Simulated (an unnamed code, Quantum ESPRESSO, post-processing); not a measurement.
# The work function of W(100), 5 layers, one monolayer of N on hollow sites, level by level, part 2 of 2

Aim: the work function of each face of W(100), 5 layers, one monolayer of N on hollow sites, and how it moves with functional, pseudopotentials and boundary condition.

Quantum ESPRESSO 7.5; plane-wave DFT, PBE, GBRV ultrasoft pseudopotentials; geometry and cross-check by the unnamed code with PAW datasets.

So far. Step 8 (SCF with pw.x: open boundaries by the effective …): The upper level is 3.497 eV against 3.489 eV from the periodic run.

**9. SCF with pw.x: LDA, GBRV ultrasoft**

Next, another level on the same atoms.

Level of this step: plane-wave DFT, LDA, GBRV ultrasoft pseudopotentials (Quantum ESPRESSO 7.5).

gbrv-lda.in

```
&control
  prefix = 'gbrv-lda'
  outdir = './out'
  pseudo_dir = './pseudo'
  calculation = 'scf'
  tprnfor = .true.
/
&system
  ibrav = 0
  nat = 6
  ntyp = 2
  ecutwfc = 40
  ecutrho = 200
  occupations = 'smearing'
  smearing = 'mv'
  degauss = 0.02
  assume_isolated = 'esm'
  esm_bc = 'bc1'
/
&electrons
  conv_thr = 1e-07
  mixing_beta = 0.4
  electron_maxstep = 120
  mixing_mode = 'local-TF'
/
ATOMIC_SPECIES
  W   183.8400  w_lda_v1.2.uspp.F.UPF
  N   14.0070  n_lda_v1.2.uspp.F.UPF
CELL_PARAMETERS angstrom
  3.16000000000000 0.00000000000000 0.00000000000000
  0.00000000000000 3.16000000000000 0.00000000000000
  0.00000000000000 0.00000000000000 25.32000000000000
ATOMIC_POSITIONS crystal
  W   0.000000000000 0.000000000000 -0.135339456102
  W   0.500000000000 0.500000000000 -0.072938192302
  W   0.000000000000 0.000000000000 -0.010536928402
  W   0.500000000000 0.500000000000 0.052038456008
  W   0.000000000000 0.000000000000 0.121600554505
  N   0.500000000000 0.500000000000 0.135339456102
K_POINTS automatic
  8 8 1 0 0 0
```

The run is started by

```
OMP_NUM_THREADS=1 mpirun -n 4 pw.x -nk 4 -in gbrv-lda.in > gbrv-lda.out
```

Numbers from this step:

```
free energy                                                    : -11102.3754 eV
Fermi energy                                                   : -4.218 eV
vacuum line at the lower end of the cell, over the Fermi level : 4.509 eV
vacuum line at the upper end of the cell, over the Fermi level : 3.928 eV
```

The potential energy, planar mean oscillates, so the rows of the table below give means over windows of 1.64 Å about each position, cut where the curve ends. Its maxima inside the range that stand out by 2 % of the span (Å: eV): -2.7: -7.60, -1.1: -8.14, 0.5: -8.10, 2.1: -6.28. Its minima: -3.4: -9.78, -1.9: -10.4, -0.2: -10.4, 1.3: -10.5, 3.3: -18.8.

Electrostatic potential energy of an electron; zero at the Fermi level. Table of potential energy, planar mean by z; means over each step:

z (Å), potential energy, planar mean (eV) and a bar from the least value:
```
   -11.84        4.5 ##############################
   -10.20        4.5 ##############################
    -8.56        4.5 ##############################
    -6.92        4.5 ##############################
    -5.28        3.3 ############################
    -3.64       -6.9 ##########
    -2.00       -9.0 ######
    -0.36       -9.2 ######
     1.28       -8.9 ######
     2.92      -12.6 
     4.56        0.7 #######################
     6.20        3.9 #############################
     7.84        3.9 #############################
     9.48        3.9 #############################
    11.12        3.9 #############################
```

The upper face goes from 3.497 eV (PBE, GBRV) to 3.928 eV, a change of +0.431 eV.

**10. SCF with pw.x: PBE, SPMS norm-conserving**

Level of this step: plane-wave DFT, PBE, SPMS norm-conserving pseudopotentials (Quantum ESPRESSO 7.5).

spms-pbe.in, as its differences from the input of step 9:

```diff
@@ -1,3 +1,3 @@
 &control
-  prefix = 'gbrv-lda'
+  prefix = 'spms-pbe'
   outdir = './out'
@@ -11,4 +11,4 @@
   ntyp = 2
-  ecutwfc = 40
-  ecutrho = 200
+  ecutwfc = 60
+  ecutrho = 240
   occupations = 'smearing'
@@ -26,4 +26,4 @@
 ATOMIC_SPECIES
-  W   183.8400  w_lda_v1.2.uspp.F.UPF
-  N   14.0070  n_lda_v1.2.uspp.F.UPF
+  W   183.8400  74_W_14_2.3_2.5_pbe_n_v1.0.upf
+  N   14.0070  07_N_5_1.2_1.4_pbe_n_v1.0.upf
 CELL_PARAMETERS angstrom
```

The run is started by

```
OMP_NUM_THREADS=1 mpirun -n 4 pw.x -nk 4 -in spms-pbe.in > spms-pbe.out
```

This step gave:

- free energy: -10601.6294 eV
- Fermi energy: -3.832 eV
- vacuum line at the lower end of the cell, over the Fermi level: 4.189 eV
- vacuum line at the upper end of the cell, over the Fermi level: 3.474 eV

The potential energy, planar mean oscillates, so the rows of the table below give means over windows of 1.58 Å about each position, cut where the curve ends. Its maxima inside the range that stand out by 2 % of the span (Å: eV): -2.6: -7.72, -1.1: -8.30, 0.5: -8.27, 2.1: -6.53. Its minima: -3.4: -10.2, -1.8: -10.8, -0.3: -10.8, 1.3: -10.9, 3.3: -18.0.

Electrostatic potential energy of an electron; zero at the Fermi level. The potential energy, planar mean by z; means over each step:

z (Å), potential energy, planar mean (eV) and a bar from the least value:
```
   -11.87        4.2 ##############################
   -10.29        4.2 ##############################
    -8.71        4.2 ##############################
    -7.13        4.2 ##############################
    -5.55        3.6 #############################
    -3.97       -5.3 ##########
    -2.39       -9.2 #
    -0.81       -9.6 
     0.77       -9.6 
     2.35       -9.7 
     3.93       -6.9 ######
     5.51        3.2 ############################
     7.09        3.5 ############################
     8.67        3.5 ############################
    10.25        3.5 ############################
    11.83        3.5 ############################
```

The upper face goes from 3.497 eV (PBE, GBRV) to 3.474 eV, a change of -0.023 eV from the pseudopotentials and their cutoffs.

**11. Self-consistent run: revPBE, GBRV ultrasoft**

Level of this step: plane-wave DFT, revPBE, GBRV ultrasoft pseudopotentials made under PBE (Quantum ESPRESSO 7.5). input_dft overrides the functional of the files.

gbrv-revpbe.in, as its differences from the input of step 10:

```diff
@@ -1,3 +1,3 @@
 &control
-  prefix = 'spms-pbe'
+  prefix = 'gbrv-revpbe'
   outdir = './out'
@@ -11,4 +11,5 @@
   ntyp = 2
-  ecutwfc = 60
-  ecutrho = 240
+  ecutwfc = 40
+  ecutrho = 200
+  input_dft = 'revpbe'
   occupations = 'smearing'
@@ -26,4 +27,4 @@
 ATOMIC_SPECIES
-  W   183.8400  74_W_14_2.3_2.5_pbe_n_v1.0.upf
-  N   14.0070  07_N_5_1.2_1.4_pbe_n_v1.0.upf
+  W   183.8400  w_pbe_v1.2.uspp.F.UPF
+  N   14.0070  n_pbe_v1.2.uspp.F.UPF
 CELL_PARAMETERS angstrom
```

The run is started by

```
OMP_NUM_THREADS=1 mpirun -n 4 pw.x -nk 4 -in gbrv-revpbe.in > gbrv-revpbe.out
```

This step gave:

- free energy: -11098.9711 eV
- Fermi energy: -3.700 eV
- vacuum line at the lower end of the cell, over the Fermi level: 4.093 eV
- vacuum line at the upper end of the cell, over the Fermi level: 3.306 eV

The potential energy, planar mean oscillates, so the rows of the table below give means over windows of 1.64 Å about each position, cut where the curve ends. Its maxima inside the range that stand out by 2 % of the span (Å: eV): -2.7: -8.00, -1.1: -8.57, 0.5: -8.55, 2.1: -6.74. Its minima: -3.4: -10.1, -1.9: -10.7, -0.2: -10.8, 1.3: -10.9, 3.3: -19.2.

Electrostatic potential energy of an electron; zero at the Fermi level. Table of potential energy, planar mean by z; means over each step:

```
 z (Å)  potential energy, planar mean (eV)
-11.84                                4.09
-10.20                                4.09
 -8.56                                4.09
 -6.92                                4.05
 -5.28                                2.90
 -3.64                               -7.29
 -2.00                               -9.42
 -0.36                               -9.63
  1.28                               -9.35
  2.92                               -13.0
  4.56                               0.124
  6.20                                3.26
  7.84                                3.30
  9.48                                3.31
 11.12                                3.31
```

The upper face goes from 3.497 eV (PBE, GBRV) to 3.306 eV, a change of -0.191 eV.

**12. Self-consistent run: no dipole correction**

What happens without any correction? The same slab is run as a plain periodic cell.

Level of this step: plane-wave DFT, PBE, GBRV ultrasoft pseudopotentials (Quantum ESPRESSO 7.5).

nodip.in

```
&control
  prefix = 'nodip'
  outdir = './out'
  pseudo_dir = './pseudo'
  calculation = 'scf'
  tprnfor = .true.
/
&system
  ibrav = 0
  nat = 6
  ntyp = 2
  ecutwfc = 40
  ecutrho = 200
  occupations = 'smearing'
  smearing = 'mv'
  degauss = 0.02
/
&electrons
  conv_thr = 1e-07
  mixing_beta = 0.4
  electron_maxstep = 120
  mixing_mode = 'local-TF'
/
ATOMIC_SPECIES
  W   183.8400  w_pbe_v1.2.uspp.F.UPF
  N   14.0070  n_pbe_v1.2.uspp.F.UPF
CELL_PARAMETERS angstrom
  3.16000000000000 0.00000000000000 0.00000000000000
  0.00000000000000 3.16000000000000 0.00000000000000
  0.00000000000000 0.00000000000000 25.32000000000000
ATOMIC_POSITIONS crystal
  W   0.000000000000 0.000000000000 0.327804107400
  W   0.500000000000 0.500000000000 0.390205371200
  W   0.000000000000 0.000000000000 0.452606635100
  W   0.500000000000 0.500000000000 0.515182019510
  W   0.000000000000 0.000000000000 0.584744118007
  N   0.500000000000 0.500000000000 0.598483019604
K_POINTS automatic
  8 8 1 0 0 0
```

The run is started by

```
OMP_NUM_THREADS=1 mpirun -n 4 pw.x -nk 4 -in nodip.in > nodip.out
```

**13. Electrostatic potential**

nodip.pot.in

```
&inputpp
  prefix = 'nodip'
  outdir = './out'
  filplot = 'nodip.pot.dat'
  plot_num = 11
/
```

The run is started by

```
OMP_NUM_THREADS=1 mpirun -n 4 pp.x -in nodip.pot.in > nodip.pot.out
```

Electrostatic potential energy of an electron; zero at the Fermi level. Potential energy, planar mean against z:

z (Å), potential energy, planar mean (eV) and a bar from the least value:
```
      0.0        3.9 ##############################
      0.5        3.9 ##############################
      1.0        4.0 ##############################
      1.5        4.0 ##############################
      2.0        4.0 ##############################
      2.5        4.0 ##############################
      3.0        4.1 ##############################
      3.5        4.1 ##############################
      4.0        4.1 ##############################
      4.5        4.1 ##############################
      5.0        4.1 ##############################
      5.5        4.1 ##############################
      6.0        3.9 ##############################
      6.5        3.4 #############################
      7.0        1.8 ###########################
      7.5       -2.9 #####################
      8.0       -8.7 #############
      8.5       -9.9 ############
      9.0       -8.0 ##############
      9.5       -9.3 #############
     10.0      -10.6 ###########
     10.5       -8.8 #############
     11.0       -9.3 #############
     11.5      -10.7 ###########
     12.0       -8.9 #############
     12.5       -9.1 #############
     13.0      -10.8 ###########
     13.5       -8.5 ##############
     14.0       -6.9 ################
     14.5      -12.0 #########
     15.0      -19.1 
     15.5       -9.9 ############
     16.0        0.2 #########################
     16.5        2.7 ############################
     17.0        3.3 #############################
     17.5        3.5 #############################
     18.0        3.5 #############################
     18.5        3.6 #############################
     19.0        3.6 #############################
     19.5        3.6 #############################
     20.0        3.7 #############################
     20.5        3.7 #############################
     21.0        3.7 #############################
     21.5        3.7 #############################
     22.0        3.7 ##############################
     22.5        3.8 ##############################
     23.0        3.8 ##############################
     23.5        3.8 ##############################
     24.0        3.8 ##############################
     24.5        3.9 ##############################
     25.0        3.9 ##############################
```

The vacuum now slopes by 49 meV/Å: the images' field stands in it, and it also polarises the slab.

**14. All levels side by side**

All levels:

```
                                                                 level  upper face (eV)  lower face (eV)  dipole (e Å)  CPU time (s)
                                                 QE PBE GBRV, sawtooth            3.489            4.209       0.03977             -
                                                  QE PBE GBRV, ESM bc1            3.497            4.218             -             -
                                        QE LDA GBRV ultrasoft, ESM bc1            3.928            4.509             -             -
                                  QE PBE SPMS norm-conserving, ESM bc1            3.474            4.189             -             -
                                     QE revPBE GBRV ultrasoft, ESM bc1            3.306            4.093             -             -
QE PBE GBRV, periodic uncorrected (sloping vacuum, so no single level)            3.727            4.032             -             -
              unnamed PBE PAW, sawtooth (time of the whole relaxation)            3.541              4.2       0.03633         83.68
```

The times are CPU seconds on a shared host.

**15. Self-consistent run, with diagonalization = paro**

A sensitivity test on the input.

esm.w0.in

```
&control
  prefix = 'esm.w0'
  outdir = './out'
  pseudo_dir = './pseudo'
  calculation = 'scf'
  tprnfor = .true.
/
&system
  ibrav = 0
  nat = 6
  ntyp = 2
  ecutwfc = 40
  ecutrho = 200
  occupations = 'smearing'
  smearing = 'mv'
  degauss = 0.02
  assume_isolated = 'esm'
  esm_bc = 'bc1'
/
&electrons
  conv_thr = 1e-07
  mixing_beta = 0.4
  electron_maxstep = 120
  mixing_mode = 'local-TF'
  diagonalization = 'paro'
/
ATOMIC_SPECIES
  W   183.8400  w_pbe_v1.2.uspp.F.UPF
  N   14.0070  n_pbe_v1.2.uspp.F.UPF
CELL_PARAMETERS angstrom
  3.16000000000000 0.00000000000000 0.00000000000000
  0.00000000000000 3.16000000000000 0.00000000000000
  0.00000000000000 0.00000000000000 25.32000000000000
ATOMIC_POSITIONS crystal
  W   0.000000000000 0.000000000000 -0.135339456102
  W   0.500000000000 0.500000000000 -0.072938192302
  W   0.000000000000 0.000000000000 -0.010536928402
  W   0.500000000000 0.500000000000 0.052038456008
  W   0.000000000000 0.000000000000 0.121600554505
  N   0.500000000000 0.500000000000 0.135339456102
K_POINTS automatic
  8 8 1 0 0 0
```

The run is started by

```
OMP_NUM_THREADS=1 mpirun -n 4 pw.x -nk 4 -in esm.w0.in > esm.w0.out
```

Beside the run it was changed from:

```
                                                           quantity   this run  unchanged run  difference
vacuum line at the upper end of the cell, over the Fermi level (eV)      3.479          3.497      -0.018
vacuum line at the lower end of the cell, over the Fermi level (eV)      4.221          4.218      0.0027
                                                   free energy (eV)  -11096.33      -11096.33      6.8e-7
                                                     SCF iterations         33             43
```

The free energy moves by +0.00011 meV an atom.

Levels move by up to 18 meV, the slack that the SCF threshold leaves: a converged result doesn't depend on solver or mixing.

**16. The arithmetic**

In the first self-consistent run, on its own zero, the Fermi level is 4.997 eV and the upper vacuum level 8.486 eV: φ = 8.486 − (4.997) = 3.489 eV.

The dipole of 0.1910 D is 0.0398 e Å (1 D = 0.20819 e Å). A dipole layer steps the potential by e p/(ε₀A), with e/ε₀ = 180.95 V Å: 180.95 × 0.0398 / 9.986 = 0.721 eV, against 0.720 eV between the two work functions.

**17. Summary of results**

```yaml
work_function_of_the_covered_face_pbe_gbrv: 3.49 eV
work_function_of_the_bare_face_pbe_gbrv: 4.21 eV
covered_face_by_esm: 3.50 eV
dipole_along_the_normal: 0.0398 e·Å
covered_face_by_dft: 3.54 eV
```

What this shows: At the first level (PBE, GBRV ultrasoft) the work function comes to 3.49 eV on the upper face and 4.21 eV on the lower. The N layer ends 0.35 Å above the top metal plane and lowers the work function by 0.72 eV against the bare face. This is the step −180.95 p/A = -0.72 eV of the slab's dipole p = 0.03977 e Å, which the dipole correction builds in. An electronegative atom can lower the work function when it sits in or near the metal plane, as here: the net dipole then has its positive end outside. The bare face is held at bulk positions, so it is no relaxed clean surface. ESM differs from the periodic treatment by +8 meV on the upper face and +9 meV on the lower. Over the levels tried, the uncorrected run apart, the upper face spans 3.31 eV (QE revPBE GBRV ultrasoft, ESM bc1) to 3.93 eV (QE LDA GBRV ultrasoft, ESM bc1). Without a correction the vacuum potential slopes by 49 meV/Å, so no single vacuum level can be read. Quantum ESPRESSO and the unnamed code give 3.49 and 3.54 eV for the upper face, which agree. The unnamed code ran with Fermi-Dirac smearing of 0.1 eV against cold smearing of 0.02 Ry, which alone can move a level by some tens of meV. With 8×8 points and so few layers the values hold to some 0.05 to 0.1 eV. The slab is cut at a tabulated measured bulk lattice constant, given to two decimals. A full 1×1 monolayer may not be the stable structure at this coverage. Spin-orbit coupling is left out; depending on the atoms that carry the levels of interest, it can split and shift them by tenths of an eV to an eV or more.

[Logs are printed without paths, hosts, clocks, repeated set-up lines and the standing remarks that a program may print on its own settings, such as how far it seeks lower states.]

[Hosts, paths, dates, database ids (printed as entryN), source tags and the programs' standing remarks are cut or masked in the printed files.]

[Maps of the electrostatic potential energy from the unnamed code leave out the sawtooth potential of an applied field or a dipole correction, so their vacuum need not be flat; planar profiles and work functions include it.]
